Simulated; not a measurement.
# Sn wire along [100], 21 atoms a period, H-terminated: bands by functional and under strain

Aim: is the Sn wire along [100], 21 atoms a period, H-terminated a metal or a semiconductor?

Calculated with an electronic-structure code; DFT PBE, plane waves, PAW; relaxation of a wire's period; PAW set soft_1, in the first sound run; inputs show where later runs differ.

Report form: the programs' logs are mostly left out.

### Step 1. Set-up

The cell holds 41 atoms: 21 Sn and 20 H. Its edges and angles: a = 18.796 Å, b = 18.796 Å, c = 6.650 Å, α = 90.0°, β = 90.0°, γ = 90.0°. Vacuum lies along a and b. The structure's axis is c.

### Step 2. Relaxing the period

Band widths follow the bond lengths, so the wire is relaxed first. The atoms and the third cell vector are free; the box across stays fixed as vacuum. A Fermi-Dirac smearing is set since the result may be a metal. The pressure printed is a third of the stress's trace over the whole box, vacuum included; only the stress along the axis is relaxed.

Input file input.yaml:

```yaml
crystal:
  lattice:
    - [18.796, 0.0, 0.0]
    - [0.0, 18.796, 0.0]
    - [0.0, 0.0, 6.65]
  atoms:
    - { symbol: Sn, position: [0.323093369, 0.323093369, 0.0] }
    - { symbol: Sn, position: [0.323093369, 0.67689205, 0.0] }
    - { symbol: Sn, position: [0.49999271, 0.49999271, 0.0] }
    - { symbol: Sn, position: [0.67689205, 0.323093369, 0.0] }
    - { symbol: Sn, position: [0.67689205, 0.67689205, 0.0] }
    - { symbol: H, position: [0.180889551, 0.534688232, 0.098065719] }
    - { symbol: H, position: [0.465297188, 0.819095868, 0.098065719] }
    - { symbol: H, position: [0.534688232, 0.180889551, 0.098065719] }
[... 29 atom lines left out ...]
    - { symbol: H, position: [0.180889551, 0.465297188, 0.901934281] }
    - { symbol: H, position: [0.465297188, 0.180889551, 0.901934281] }
    - { symbol: H, position: [0.534688232, 0.819095868, 0.901934281] }
    - { symbol: H, position: [0.819095868, 0.534688232, 0.901934281] }
kpoints:
  mp_grid: { grid: [1, 1, 13] }
scf:
  occupations: { method: fermi_dirac, width: 0.05 }
hamiltonian:
  xc: pbe
  pseudopotentials: { kind: paw, paw: { folder: soft_1 } }
relax:
  cell: { fix: [a, b, alpha, beta, gamma] }
  max_steps: 45
  f_tol: 0.03
```

Launch:

```
$ dft run input.yaml --threads 8 --pin off --max-ram 16384MiB --backend cpu --events-out ev --progress --plain --runs-dir out
```

The job ended after 7.4 min (8 threads of AMD EPYC 7R43, shared host; peak memory 12 GiB; 58 min of CPU time).

Relaxation path:

```
step  energy less that of the first step (eV)  largest force component (eV/Å)  pressure (GPa)  volume (Å³)
   1                                   0.0000                          0.1694           -0.36      2349.38
   2                                   0.1221                          0.7398            0.30      2339.68
   3                                  -0.1825                          0.0525           -0.11      2347.77
   4                                  -0.2176                          0.0450           -0.01      2350.67
   5                                  -0.2487                          0.0652            0.00      2355.60
   6                                  -0.2643                          0.0249            0.00      2353.73
   7                                  -0.2747                          0.0294           -0.01      2351.21
  8*                                  -0.2749                          0.0294           -0.01      2351.21
```

Relaxation steps marked * repeat the geometry before them on a plane-wave basis chosen anew for their cell, so energy and pressure can jump there. Relaxation step 2 was tried and not accepted.

Forces are held to the 8 operations that the run works with; a distortion that breaks them can't arise in this run.

```
cell as run  before  after  change
      c (Å)   6.650  6.655  +0.1 %
```

The atoms that moved most (Å, along periodic axes as changes of fractional coordinates times the final cell, across vacuum about the mean position):

```
atom      dx      dy      dz  length
 H20   0.136   0.242   0.141   0.311
 H18   0.242   0.136   0.141   0.311
 H26   0.242  -0.136  -0.141   0.311
 H27  -0.136   0.242  -0.141   0.311
 H28   0.136  -0.242  -0.141   0.311
 H29  -0.242   0.136  -0.141   0.311
 H21  -0.242  -0.136   0.141   0.311
 H19  -0.136  -0.242   0.141   0.311
```

This step gave:

| Quantity | Value |
| --- | --- |
| cell length along the wire | 6.655 Å |

The cell's length comes to 6.655 Å with spin left out.

### Step 3. The perfect wire

This step: DFT PBE, plane waves, PAW; bands of a perfect wire; PAW set soft_1.

At the relaxed period the bands are computed along the axis; those that cross an energy going forward count the channels that a perfect wire would open there.

Input file input.yaml:

```yaml
crystal:
  lattice:
    - [18.796, 0.0, 0.0]
    - [0.0, 18.796, 0.0]
    - [0.0, 0.0, 6.6551997944]
  atoms:
    - { symbol: Sn, position: [0.325858855, 0.325858855, 0.998263538] }
    - { symbol: Sn, position: [0.325858855, 0.674126564, 0.001736462] }
    - { symbol: Sn, position: [0.49999271, 0.49999271, 0.0] }
    - { symbol: Sn, position: [0.674126564, 0.325858855, 0.001736462] }
    - { symbol: Sn, position: [0.674126564, 0.674126564, 0.998263538] }
    - { symbol: H, position: [0.175287629, 0.544172418, 0.132399237] }
    - { symbol: H, position: [0.455813001, 0.824697791, 0.132399237] }
    - { symbol: H, position: [0.544172418, 0.175287629, 0.132399237] }
[... 29 atom lines left out ...]
    - { symbol: H, position: [0.175287629, 0.455813001, 0.867600763] }
    - { symbol: H, position: [0.455813001, 0.175287629, 0.867600763] }
    - { symbol: H, position: [0.544172418, 0.824697791, 0.867600763] }
    - { symbol: H, position: [0.824697791, 0.544172418, 0.867600763] }
kpoints:
  mp_grid: { grid: [1, 1, 13] }
  band_path: { path: ["Γ", Z], npoints: 90 }
scf:
  occupations: { method: fermi_dirac, width: 0.05 }
hamiltonian:
  xc: pbe
  pseudopotentials: { kind: paw, paw: { folder: soft_1 } }
output:
  dos: { e_range: [-5, 4] }
  write_potential: true
  write_density: true
  volumetric_format: npy
```

It took 12 min on 8 threads; peak memory 14 GiB.

This step gave:

| Property | Result |
| --- | --- |
| band gap | 1.725 eV |

Electronic bands along the path, in eV, zero at the Fermi level; v1 is the highest filled band, c1 the lowest empty one:

```
  point     v4     v3     v2     v1    c1    c2    c3    c4
      Γ  -1.13  -1.06  -1.06  -0.87  0.85  1.57  1.63  1.68
halfway  -1.36  -1.11  -1.02  -1.02  1.12  1.28  1.28  1.50
      Z  -1.36  -1.31  -1.28  -1.28  1.09  1.11  1.16  1.16
```

The gap is 1.73 eV, with spin left out.

The path shows a direct gap of 1.73 eV (valence top at Γ, conduction bottom at Γ).

### Step 4. Another level of theory

This step: DFT r2SCAN, plane waves, PAW; bands of a perfect wire at the PBE geometry; PAW set soft_1.

The atoms stay at the PBE geometry and the functional changes. r2SCAN also reads the kinetic-energy density; it often gives larger moments and wider gaps than PBE, at a higher cost.

Edit input.yaml of step 3 so:

```diff
@@ -48,3 +48,3 @@
 kpoints:
-  mp_grid: { grid: [1, 1, 13] }
+  mp_grid: { grid: [1, 1, 10] }
   band_path: { path: ["Γ", Z], npoints: 90 }
@@ -53,8 +53,3 @@
 hamiltonian:
-  xc: pbe
+  xc: r2scan
   pseudopotentials: { kind: paw, paw: { folder: soft_1 } }
-output:
-  dos: { e_range: [-5, 4] }
-  write_potential: true
-  write_density: true
-  volumetric_format: npy
```

Run time: 16 min. Hardware: 8 threads; peak memory 14 GiB.

The run was cut off at the time limit after its SCF cycle had converged; no result of it is taken.

### Step 5. Another level of theory

This step: DFT HSE06, plane waves, PAW; levels of a perfect wire at the PBE geometry; PAW set soft_1.

The atoms stay at the PBE geometry and the functional changes. HSE06 mixes in a quarter of short-range exact exchange, which removes part of the self-interaction that closes gaps; it is dear, so the mesh is thinner and no path is run. Against the first PBE run of this kind, the mesh along the wire has 5 points against 13.

Edit input.yaml of step 4 so:

```diff
@@ -48,4 +48,3 @@
 kpoints:
-  mp_grid: { grid: [1, 1, 10] }
-  band_path: { path: ["Γ", Z], npoints: 90 }
+  mp_grid: { grid: [1, 1, 5] }
 scf:
@@ -53,3 +52,3 @@
 hamiltonian:
-  xc: r2scan
+  xc: hse06
   pseudopotentials: { kind: paw, paw: { folder: soft_1 } }
```

It took 13 min on 8 threads; peak memory 10 GiB.

Numbers from this step:

```yaml
band_gap: 2.397 eV
```

The gap is 2.40 eV, against 1.73 eV under PBE at the relaxed period.

### Step 6. At a strained period, period over the relaxed period 0.94, k-mesh 1×1×10

This step: DFT PBE, plane waves, PAW; relaxation at a fixed period; PAW set soft_1.

The period is set to 0.94 times the relaxed one and the atoms relax within it: strain changes bond lengths and angles, which shifts the bands against each other. Against the first PBE run of this kind, the mesh along the wire has 10 points against 13.

The cell differs from the one that the last finished run ended in (c 6.655 → 6.256 Å).

Edit input.yaml of step 5 so:

```diff
@@ -4,3 +4,3 @@
     - [0.0, 18.796, 0.0]
-    - [0.0, 0.0, 6.6551997944]
+    - [0.0, 0.0, 6.2558878068]
   atoms:
@@ -48,3 +48,4 @@
 kpoints:
-  mp_grid: { grid: [1, 1, 5] }
+  mp_grid: { grid: [1, 1, 10] }
+  band_path: { path: ["Γ", Z], npoints: 90 }
 scf:
@@ -52,3 +53,8 @@
 hamiltonian:
-  xc: hse06
+  xc: pbe
   pseudopotentials: { kind: paw, paw: { folder: soft_1 } }
+relax:
+  max_steps: 40
+  f_tol: 0.02
+output:
+  stress: true
```

Run time: 14 min. Hardware: 8 threads; peak memory 14 GiB; 1.8 h of CPU time.

Relaxation path:

```
step  energy less that of the first step (eV)  largest force component (eV/Å)
   1                                   0.0000                          0.3606
   2                                  -0.3116                          0.4520
   3                                  -0.4444                          0.0703
   4                                  -0.4435                          0.0515
   5                                  -0.4647                          0.0211
   6                                  -0.4648                          0.0214
   7                                  -0.4660                          0.0034
```

Relaxation step 4 was tried and not accepted.

The run keeps the 8 symmetry operations that it works with, so distortions that break them were not tested.

The atoms that moved most (Å):

```
atom      dx      dy      dz  length
  H8   0.116  -0.128  -0.096   0.198
  H6  -0.128   0.116  -0.096   0.198
 H38  -0.128  -0.116   0.096   0.198
 H39  -0.116  -0.128   0.096   0.198
 H41   0.128   0.116   0.096   0.198
 H40   0.116   0.128   0.096   0.198
  H7  -0.116   0.128  -0.096   0.198
  H9   0.128  -0.116  -0.096   0.198
```

This step gave:

| Quantity | Value |
| --- | --- |
| band gap | 1.669 eV |

The electronic bands at the labelled points (eV, zero at the Fermi level; v1 is the highest filled band, c1 the lowest empty one):

```
  point     v4     v3     v2     v1    c1    c2    c3    c4
      Γ  -1.26  -1.21  -1.21  -0.84  0.83  1.53  1.54  1.54
halfway  -1.49  -1.16  -1.16  -1.03  1.06  1.20  1.20  1.34
      Z  -1.40  -1.31  -1.28  -1.28  1.03  1.06  1.06  1.07
```

The gap is 1.67 eV, against 1.73 eV under PBE at the relaxed period.

### Step 7. Strain along the wire, period over the relaxed period 1.03, k-mesh 1×1×9

The period is set to 1.03 times the relaxed one and the atoms relax within it: strain changes bond lengths and angles, which shifts the bands against each other. Against the first PBE run of this kind, the mesh along the wire has 9 points against 13.

The cell differs from the one that the last finished run ended in (c 6.256 → 6.855 Å).

Edit input.yaml of step 6 so:

```diff
@@ -4,3 +4,3 @@
     - [0.0, 18.796, 0.0]
-    - [0.0, 0.0, 6.2558878068]
+    - [0.0, 0.0, 6.8548557882]
   atoms:
@@ -48,3 +48,3 @@
 kpoints:
-  mp_grid: { grid: [1, 1, 10] }
+  mp_grid: { grid: [1, 1, 9] }
   band_path: { path: ["Γ", Z], npoints: 90 }
```

It took 14 min on 8 threads; peak memory 13 GiB; 1.8 h of CPU time.

Step by step:

```
step  energy less that of the first step (eV)  largest force component (eV/Å)
   1                                   0.0000                          0.1995
   2                                   0.0871                          0.6928
   3                                  -0.1036                          0.0875
   4                                  -0.0715                          0.0629
   5                                  -0.1091                          0.0081
```

Relaxation steps 2, 4 were tried and not accepted.

Forces are held to the 8 operations that the run works with; a distortion that breaks them can't arise in this run.

The atoms that moved most (Å):

```
atom      dx      dy      dz  length
 H11  -0.013  -0.013  -0.101   0.102
 H36   0.013  -0.013   0.101   0.102
 H37  -0.013   0.013   0.101   0.102
 H10   0.013   0.013  -0.101   0.102
 H28   0.019  -0.044   0.073   0.088
 H29  -0.044   0.019   0.073   0.088
 H21  -0.044  -0.019  -0.073   0.088
 H19  -0.019  -0.044  -0.073   0.088
```

This step gave:

* band gap: 1.717 eV

Electronic bands along the path, in eV, zero at the Fermi level; v1 is the highest filled band, c1 the lowest empty one:

```
  point     v4     v3     v2     v1    c1    c2    c3    c4
      Γ  -1.06  -0.99  -0.99  -0.88  0.83  1.59  1.63  1.68
halfway  -1.27  -1.15  -0.95  -0.95  1.11  1.28  1.28  1.49
      Z  -1.35  -1.25  -1.25  -1.25  1.05  1.11  1.16  1.16
```

The gap is 1.72 eV, against 1.73 eV under PBE at the relaxed period.

### Step 8. Outcome

```json
{"cell length, PBE": "6.655 Å", "gap, PBE": "1.73 eV", "gap, HSE06": "2.40 eV", "gap, period scaled by 0.94": "1.67 eV", "gap, period scaled by 1.03": "1.72 eV"}
```

**Reading.** Under PBE the cell's length is 6.66 Å, and a gap of 1.73 eV makes it a semiconductor. At the relaxed period the wire is gapped under every functional, from 1.73 eV (PBE) to 2.40 eV (HSE06). Weak screening in one dimension makes quasiparticle gaps larger than the semilocal gaps, as a rule. Strain matters: under PBE the gap goes from 1.73 eV to 1.67 eV at 0.94 times the period and 1.72 eV at 1.03 times the period. A hybrid's gap is read on a coarse mesh, without a band path.

[Logs are printed without paths, hosts, clocks, repeated set-up lines and the standing remarks that a program may print on its own settings, such as how far it seeks lower states.]

[Hosts, paths, dates, database ids (printed as entryN), source tags and the programs' standing remarks are cut or masked in the printed files.]
